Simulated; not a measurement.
**linear Cd chain: one chain at several levels of theory**

Wanted: the relaxed geometry and the open channels of the linear Cd chain, by several methods.

Calculated with an electronic-structure code; DFT PBE, plane waves, PAW; relaxation of a chain's period, in the first sound run; inputs show where later runs differ.

Report form: the programs' logs are mostly left out.

### 1. Set-up

The cell holds 1 atom: 1 Cd. Cell: a = 7.500 Å, b = 7.500 Å, c = 2.678 Å, α = 90.0°, β = 90.0°, γ = 90.0°. Vacuum lies along a and b. The structure's axis is c.

### 2. The relaxed wire, level PBE, cutoff 420 eV

Band widths follow the bond lengths, so the chain is relaxed first. The atoms and the third cell vector are free; the box across stays fixed as vacuum. Moments are seeded so that a magnetic state can form if it lies lower. A Fermi-Dirac smearing is set since the result may be a metal. The pressure printed is a third of the stress's trace over the whole box, vacuum included; only the stress along the axis is relaxed.

input.yaml

```yaml
crystal:
  lattice:
    - [7.5, 0.0, 0.0]
    - [0.0, 7.5, 0.0]
    - [0.0, 0.0, 2.6784]
  atoms:
    - { symbol: Cd, position: [0.5, 0.5, 0.0], spin: 0.5 }
magnetization:
  spin_polarized: true
kpoints:
  mp_grid: { grid: [1, 1, 30] }
scf:
  occupations: { method: fermi_dirac, width: 0.05 }
hamiltonian:
  xc: pbe
relax:
  cell: { fix: [a, b, alpha, beta, gamma] }
  max_steps: 60
```

On the command line:

```sh
$ dft run input.yaml --threads 4 --pin off --max-ram 8192MiB --backend cpu --events-out ev --progress --plain --runs-dir out
```

Run time: 14 s. Hardware: 4 threads of Arm Neoverse V2, shared host; peak memory 0.42 GiB.

Step by step:

```csv
step,energy less that of the first step (eV),largest force component (eV/Å),pressure (GPa),volume (Å³)
1,0.0000,0.0000,0.72,150.66
2,-0.0657,0.0000,0.26,156.96
3,-0.0871,0.0000,0.03,161.98
4,-0.0964,0.0000,0.02,166.44
5,-0.1088,0.0000,-0.08,173.79
6,-0.1088,0.0000,-0.14,176.37
7,-0.1091,0.0000,-0.11,175.29
8*,-0.1154,0.0000,-0.04,175.29
9,-0.1178,0.0000,-0.07,178.08
10,-0.1193,0.0000,-0.09,182.00
11,-0.1193,0.0000,-0.10,183.27
12*,-0.1196,0.0000,-0.10,183.27
```

Relaxation steps marked * repeat the geometry before them on a plane-wave basis chosen anew for their cell, so energy and pressure can jump there.

```
cell as run  before  after   change
      c (Å)   2.678  3.258  +21.6 %
```

The relaxed structure:

```xyz
1
Lattice="7.5000 0.0000 0.0000 0.0000 7.5000 0.0000 0.0000 0.0000 3.2582" Properties=species:S:1:pos:R:3
Cd    3.7500    3.7500    0.0000
```

Numbers from this step:

| Property | Result |
| --- | --- |
| cell length along the wire | 3.258 Å |

The cell's length comes to 3.258 Å with no moment. That is +22 % against the start, more than a small adjustment.

The cell grew by 21.6 % in its periodic edges.

### 3. Bands of the perfect wire, level PBE, k-mesh 1×1×25

This step: DFT PBE, plane waves, PAW; channels and complex bands of a perfect chain.

At the relaxed period the Bloch states of the perfect chain are found at each energy: those that move forward count the open channels, and those that decay describe how a disturbance dies away inside the wire itself. An energy step of 0.035 eV is under the 0.039 eV that the program asks for its thermal average at 300 K.

input.yaml

```yaml
crystal:
  lattice:
    - [7.5, 0.0, 0.0]
    - [0.0, 7.5, 0.0]
    - [0.0, 0.0, 3.2581794603]
  atoms:
    - { symbol: Cd, position: [0.5, 0.5, 0.0] }
kpoints:
  mp_grid: { grid: [1, 1, 25] }
  band_path: { path: ["Γ", Z], npoints: 60 }
scf:
  occupations: { method: fermi_dirac, width: 0.05 }
hamiltonian:
  xc: pbe
output:
  transmission:
    e_range: [-2, 2]
    de: 0.035
    kmesh: [1, 1]
    reduced_basis: true
    leads: [[0, 0]]
  dos: { projected: true, e_range: [-6, 4] }
  write_potential: true
  write_density: true
  volumetric_format: npy
  elf: true
```

It took 24 s on 4 threads; peak memory 0.46 GiB.

Numbers from this step:

| Item | Value |
| --- | --- |
| channels at the energy nearest the Fermi level, one spin | 0 |
| conductance of the lead as this run defines it | 9.21e-9 G₀ |
| slowest decay in the lead at the energy nearest the Fermi level | 0.0591 Å⁻¹ |
| band gap | 0.9926 eV |

Table of open channels of the lead, one spin by energy, zero at the Fermi level:

```
energy (eV)  open channels of the lead, one spin
     -2.000                                    1
     -1.895                                    1
     -1.790                                    1
     -1.685                                    1
     -1.615                                    1
     -1.510                                    1
     -1.405                                    1
     -1.300                                    1
     -1.195                                    1
     -1.090                                    1
     -0.985                                    1
     -0.915                                    1
     -0.810                                    1
     -0.705                                    1
     -0.600                                    1
     -0.495                                    0
     -0.390                                    0
     -0.285                                    0
     -0.215                                    0
     -0.110                                    0
     -0.005                                    0
      0.100                                    0
      0.205                                    0
      0.310                                    0
      0.415                                    0
      0.485                                    0
      0.590                                    1
      0.695                                    1
      0.800                                    1
      0.905                                    1
      1.010                                    1
      1.115                                    1
      1.185                                    1
      1.290                                    3
      1.395                                    3
      1.500                                    3
      1.605                                    3
      1.710                                    3
      1.815                                    3
      1.885                                    3
```

The slowest values at each energy, most degenerate partners merged, listed up to 1.5 1/Å. Table of Im kz of the slowest decaying states by energy, zero at the Fermi level:

```csv
energy (eV),decay 1 (Å⁻¹),decay 2 (Å⁻¹),decay 3 (Å⁻¹),decay 4 (Å⁻¹)
-2.000,0.791,1.12,1.26,1.30
-1.790,0.770,1.10,1.23,1.30
-1.615,0.751,1.07,1.21,1.31
-1.405,0.727,1.05,1.19,1.30
-1.195,0.702,1.02,1.16,1.29
-0.985,0.674,0.987,1.14,1.27
-0.810,0.650,0.962,1.12,1.25
-0.600,0.619,0.931,1.09,1.23
-0.390,0.0377,0.585,0.899,1.07
-0.215,0.0541,0.554,0.872,1.04
-0.005,0.0591,0.514,0.838,1.01
0.205,0.0531,0.470,0.802,0.986
0.415,0.0314,0.419,0.765,0.957
0.590,0.371,0.733,0.932,1.12
0.800,0.303,0.693,0.901,1.10
1.010,0.211,0.650,0.869,1.08
1.185,0.0693,0.612,0.841,1.06
1.395,0.563,0.807,1.04,1.11
1.605,0.510,0.771,1.02,1.08
1.815,0.451,0.733,0.991,1.05
```

The electronic bands at the labelled points (eV, zero at the Fermi level):

```csv
point,band 10,band 11,band 12,band 13,band 14
Γ,-3.86,1.20,1.20,2.56,3.81
halfway,-2.98,2.17,2.17,3.43,4.67
Z,-0.50,0.49,4.06,4.06,6.05
```

Valence density in the ca plane at fractional y = 0.500, with atoms of Cd within 0.2 Å of it. It is the smooth field of the valence electrons, not physical close to the nuclei.

Ten steps, logarithmic in the rise over the least value, from '0' (0 e/Å³) to '9' (25 e/Å³), each cell a mean:
```
00000000000000000
00000000000000000
00000000000000000
00000000000000000
00000000000000000
00000000000000000
00000000000000000
11000000000000001
32211000000001122
65432110000112345
88764211001124678
99874211001124789
99864211001124689
77643110000113467
33321100000011233
11110000000000111
00000000000000000
00000000000000000
00000000000000000
00000000000000000
00000000000000000
00000000000000000
00000000000000000
00000000000000000
```
Columns run along c (3.3 Å), rows up along a (7.5 Å). Atoms in or near the plane, at fractional coordinates: Cd at (0.00, 0.50).

ELF in the ca plane at fractional y = 0.500, with atoms of Cd within 0.2 Å of it. It is the smooth field of the valence electrons, not physical close to the nuclei.

Ten even steps from '0' (0.00) to '9' (0.91), each cell a mean:
```
00000000000000000
00000000000000000
11100000000000011
22211000000001122
33322100000012233
33333210000123333
33333321111233333
22233322112233322
33222232222322223
54432222222222344
77643222222223467
99754322222234579
88654222222224568
55543222222223455
33322222222222233
22223322222233222
33333321111233333
33333211001123333
33332110000112333
33221000000001223
21110000000000111
11000000000000001
00000000000000000
00000000000000000
```
Columns run along c (3.3 Å), rows up along a (7.5 Å). Atoms in or near the plane, at fractional coordinates: Cd at (0.00, 0.50).

Electrostatic potential energy in the ca plane at fractional y = 0.500, with atoms of Cd within 0.2 Å of it. With pseudopotentials it is smooth inside the atoms' cores, unlike the true potential.

Ten even steps from '_' (-30 eV) to '@' (2 eV), each cell a mean:
```
@@@@@@@@@@@@@@@@@@@@@@@@@@@@@@@@@@
@@@@@@@@@@@@@@@@@@@@@@@@@@@@@@@@@@
@@@@@@@@@@@@@@@@@@@@@@@@@@@@@@@@@@
@@@@@@@@@@@@@@@@@@@@@@@@@@@@@@@@@@
@@@@@@@@@@@@@@@@@@@@@@@@@@@@@@@@@@
@@@@@@@@@@@@@@@@@@@@@@@@@@@@@@@@@@
@@@@@@@@@@@@@@@@@@@@@@@@@@@@@@@@@@
%%%%%%@@@@@@@@@@@@@@@@@@@@@@@@%%%%
++++**##%%%%@@@@@@@@@@@@%%%%##**++
....::--**##%%@@@@@@@@%%##**--::..
______..--**%%@@@@@@@@%%**--..____
________::++##%%@@@@%%##++::______
______..::++##%%@@@@%%##++::..____
__....::==##%%@@@@@@@@%%##==::....
--====**##%%@@@@@@@@@@@@%%##**====
####%%%%@@@@@@@@@@@@@@@@@@@@%%%%##
@@@@@@@@@@@@@@@@@@@@@@@@@@@@@@@@@@
@@@@@@@@@@@@@@@@@@@@@@@@@@@@@@@@@@
@@@@@@@@@@@@@@@@@@@@@@@@@@@@@@@@@@
@@@@@@@@@@@@@@@@@@@@@@@@@@@@@@@@@@
@@@@@@@@@@@@@@@@@@@@@@@@@@@@@@@@@@
@@@@@@@@@@@@@@@@@@@@@@@@@@@@@@@@@@
@@@@@@@@@@@@@@@@@@@@@@@@@@@@@@@@@@
@@@@@@@@@@@@@@@@@@@@@@@@@@@@@@@@@@
```
Columns run along c (3.3 Å; values clipped at the 3rd and 97th percentile), rows up along a (7.5 Å). Atoms in or near the plane, at fractional coordinates: Cd at (0.00, 0.50).

By hand: a barrier of this wire, of length L, would pass T ∝ exp(−2κL) at this energy; with κ = 0.0591 Å⁻¹ one decade takes ln 10 / (2κ) = 19.5 Å.

At the computed energy nearest the Fermi level there are 0 channels a spin, and the thermal average gives 9.2e-9 G₀; the gap is 0.99 eV.

### 4. Relaxing the period

This step: DFT RPBE, plane waves, PAW; relaxation of a chain's period.

The relaxation is repeated under another functional. RPBE strengthens the exchange enhancement and tends to longer, weaker bonds than PBE.

input.yaml

```yaml
crystal:
  lattice:
    - [7.5, 0.0, 0.0]
    - [0.0, 7.5, 0.0]
    - [0.0, 0.0, 2.6784]
  atoms:
    - { symbol: Cd, position: [0.5, 0.5, 0.0], spin: 0.5 }
magnetization:
  spin_polarized: true
kpoints:
  mp_grid: { grid: [1, 1, 30] }
scf:
  occupations: { method: fermi_dirac, width: 0.05 }
hamiltonian:
  xc: rpbe
relax:
  cell: { fix: [a, b, alpha, beta, gamma] }
  max_steps: 60
```

The job ended after 22 s (4 threads; peak memory 0.47 GiB).

The steps of the relaxation:

```
step  energy less that of the first step (eV)  largest force component (eV/Å)  pressure (GPa)  volume (Å³)
   1                                   0.0000                          0.0000            0.91       150.66
   2                                  -0.0958                          0.0000            0.35       158.00
   3                                  -0.1328                          0.0000            0.12       164.31
   4                                  -0.1647                          0.0000            0.08       171.85
   5                                  -0.1792                          0.0000           -0.11       179.19
   6                                  -0.1793                          0.0000           -0.13       179.91
  7*                                  -0.1942                          0.0000            0.02       179.91
   8                                  -0.2046                          0.0000           -0.02       185.05
   9                                  -0.2144                          0.0000           -0.05       192.39
  10                                  -0.2186                          0.0000           -0.07       197.53
  11                                  -0.2208                          0.0000           -0.11       204.87
 12*                                  -0.2236                          0.0000           -0.08       204.87
  13                                  -0.2252                          0.0000           -0.09       209.68
  14                                  -0.2268                          0.0000           -0.09       217.03
  15                                  -0.2276                          0.0000           -0.10       224.37
  16                                  -0.2275                          0.0000           -0.11       228.89
  17                                  -0.2276                          0.0000           -0.10       226.83
 18*                                  -0.2287                          0.0000           -0.10       226.83
```

Relaxation steps marked * repeat the geometry before them on a plane-wave basis chosen anew for their cell, so energy and pressure can jump there.

```csv
cell as run,before,after,change
c (Å),2.678,4.033,+50.6 %
```

The relaxed structure:

```
Cd
1.0
     7.50000    0.00000    0.00000
     0.00000    7.50000    0.00000
     0.00000    0.00000    4.03261
Cd
1
Direct
  0.50000 0.50000 0.00000
```

The cell's length comes to 4.033 Å, +23.8 % against the first run, with no moment. That is +51 % against the start, more than a small adjustment.

The cell grew by 50.6 % in its periodic edges.

### 5. The wire at its relaxed period, level RPBE, k-mesh 1×1×20

This step: DFT RPBE, plane waves, PAW; channels and complex bands of a perfect chain.

The channels are counted again under RPBE, at the period that it gave.

input.yaml

```yaml
crystal:
  lattice:
    - [7.5, 0.0, 0.0]
    - [0.0, 7.5, 0.0]
    - [0.0, 0.0, 4.0326072272]
  atoms:
    - { symbol: Cd, position: [0.5, 0.5, 0.0] }
kpoints:
  mp_grid: { grid: [1, 1, 20] }
  band_path: { path: ["Γ", Z], npoints: 60 }
scf:
  occupations: { method: fermi_dirac, width: 0.05 }
hamiltonian:
  xc: rpbe
output:
  transmission:
    e_range: [-2, 2]
    de: 0.035
    kmesh: [1, 1]
    reduced_basis: true
    leads: [[0, 0]]
  dos: { projected: true, e_range: [-6, 4] }
```

Run time: 18 s. Hardware: 4 threads; peak memory 0.43 GiB; 60 s of CPU time.

At the computed energy nearest the Fermi level there are 0 channels a spin, and the thermal average gives 5.4e-22 G₀; the gap is 2.57 eV.

### 6. Relaxation of atoms and period

This step: DFT LDA, plane waves, PAW; relaxation of a chain's period.

The relaxation is repeated under another functional. LDA has no gradient terms and tends to overbind, so it marks the short end of the likely bond lengths.

input.yaml

```yaml
crystal:
  lattice:
    - [7.5, 0.0, 0.0]
    - [0.0, 7.5, 0.0]
    - [0.0, 0.0, 2.6784]
  atoms:
    - { symbol: Cd, position: [0.5, 0.5, 0.0], spin: 0.5 }
magnetization:
  spin_polarized: true
kpoints:
  mp_grid: { grid: [1, 1, 30] }
scf:
  occupations: { method: fermi_dirac, width: 0.05 }
hamiltonian:
  xc: lda
relax:
  cell: { fix: [a, b, alpha, beta, gamma] }
  max_steps: 60
```

Elapsed: 5.5 s, on 4 threads; peak memory 0.36 GiB.

The steps of the relaxation:

```csv
step,energy less that of the first step (eV),largest force component (eV/Å),pressure (GPa),volume (Å³)
1,0.0000,0.0000,0.26,150.66
2,-0.0118,0.0000,0.08,153.29
3,-0.0157,0.0000,-0.06,155.60
4,-0.0158,0.0000,-0.08,156.10
5*,-0.0159,0.0000,-0.08,156.10
```

Relaxation steps marked * repeat the geometry before them on a plane-wave basis chosen anew for their cell, so energy and pressure can jump there.

| cell as run | before | after | change |
| --- | --- | --- | --- |
| c (Å) | 2.678 | 2.775 | +3.6 % |

Final coordinates:

```
Cd
1.0
     7.50000    0.00000    0.00000
     0.00000    7.50000    0.00000
     0.00000    0.00000    2.77520
Cd
1
Cartesian
  3.7500 3.7500 0.0000
```

The cell's length comes to 2.775 Å, -14.8 % against the first run, with no moment.

The cell grew by 3.6 % in its periodic edges.

### 7. The wire at its relaxed period, level LDA, k-mesh 1×1×29

This step: DFT LDA, plane waves, PAW; channels and complex bands of a perfect chain.

The channels are counted again under LDA, at the period that it gave.

input.yaml

```yaml
crystal:
  lattice:
    - [7.5, 0.0, 0.0]
    - [0.0, 7.5, 0.0]
    - [0.0, 0.0, 2.7751992616]
  atoms:
    - { symbol: Cd, position: [0.5, 0.5, 0.0] }
kpoints:
  mp_grid: { grid: [1, 1, 29] }
  band_path: { path: ["Γ", Z], npoints: 60 }
scf:
  occupations: { method: fermi_dirac, width: 0.05 }
hamiltonian:
  xc: lda
output:
  transmission:
    e_range: [-2, 2]
    de: 0.035
    kmesh: [1, 1]
    reduced_basis: true
    leads: [[0, 0]]
  dos: { projected: true, e_range: [-6, 4] }
```

The job ended after 22 s (4 threads; peak memory 0.47 GiB; 76 s of CPU time).

Open channels of the lead, one spin against energy, zero at the Fermi level:

| energy (eV) | open channels of the lead, one spin |
| --- | --- |
| -2.00 | 1 |
| -1.90 | 1 |
| -1.79 | 1 |
| -1.69 | 1 |
| -1.58 | 1 |
| -1.48 | 1 |
| -1.37 | 1 |
| -1.23 | 1 |
| -1.12 | 1 |
| -1.02 | 1 |
| -0.92 | 1 |
| -0.81 | 1 |
| -0.70 | 1 |
| -0.60 | 1 |
| -0.49 | 1 |
| -0.39 | 1 |
| -0.28 | 1 |
| -0.18 | 1 |
| -0.07 | 1 |
| -0.01 | 0 |
| 0.07 | 0 |
| 0.17 | 2 |
| 0.28 | 2 |
| 0.38 | 2 |
| 0.48 | 2 |
| 0.59 | 3 |
| 0.69 | 3 |
| 0.80 | 3 |
| 0.91 | 3 |
| 1.01 | 3 |
| 1.11 | 3 |
| 1.22 | 3 |
| 1.36 | 3 |
| 1.47 | 3 |
| 1.57 | 3 |
| 1.68 | 3 |
| 1.78 | 3 |
| 1.89 | 3 |
| 1.99 | 3 |

At the computed energy nearest the Fermi level there are 0 channels a spin, and the thermal average gives 0.112 G₀.

### 8. Relaxing the period

This step: DFT PBEsol, plane waves, PAW; relaxation of a chain's period.

The relaxation is repeated under another functional. PBEsol weakens PBE's gradient terms and usually lands between LDA and PBE.

input.yaml

```yaml
crystal:
  lattice:
    - [7.5, 0.0, 0.0]
    - [0.0, 7.5, 0.0]
    - [0.0, 0.0, 2.6784]
  atoms:
    - { symbol: Cd, position: [0.5, 0.5, 0.0], spin: 0.5 }
magnetization:
  spin_polarized: true
kpoints:
  mp_grid: { grid: [1, 1, 30] }
scf:
  occupations: { method: fermi_dirac, width: 0.05 }
hamiltonian:
  xc: pbesol
relax:
  cell: { fix: [a, b, alpha, beta, gamma] }
  max_steps: 60
```

Wall time 6 s (4 threads); peak memory 0.4 GiB; 22 s of CPU time.

The steps of the relaxation:

```csv
step,energy less that of the first step (eV),largest force component (eV/Å),pressure (GPa),volume (Å³)
1,0.0000,0.0000,0.48,150.66
2,-0.0321,0.0000,0.16,155.04
3,-0.0417,0.0000,-0.03,158.53
4,-0.0424,0.0000,-0.09,159.79
5*,-0.0427,0.0000,-0.09,159.79
```

Relaxation steps marked * repeat the geometry before them on a plane-wave basis chosen anew for their cell, so energy and pressure can jump there.

```csv
cell as run,before,after,change
c (Å),2.678,2.841,+6.1 %
```

The relaxed structure:

```
Cd
1.0
     7.50000    0.00000    0.00000
     0.00000    7.50000    0.00000
     0.00000    0.00000    2.84068
Cd
1
Direct
  0.50000 0.50000 0.00000
```

The cell's length comes to 2.841 Å, -12.8 % against the first run, with no moment.

The cell grew by 6.1 % in its periodic edges.

(Continued in part 2 of 2.)

[Logs are printed without paths, hosts, clocks, repeated set-up lines and the standing remarks that a program may print on its own settings, such as how far it seeks lower states.]

[Hosts, paths, dates, database ids (printed as entryN), source tags and the programs' standing remarks are cut or masked in the printed files.]
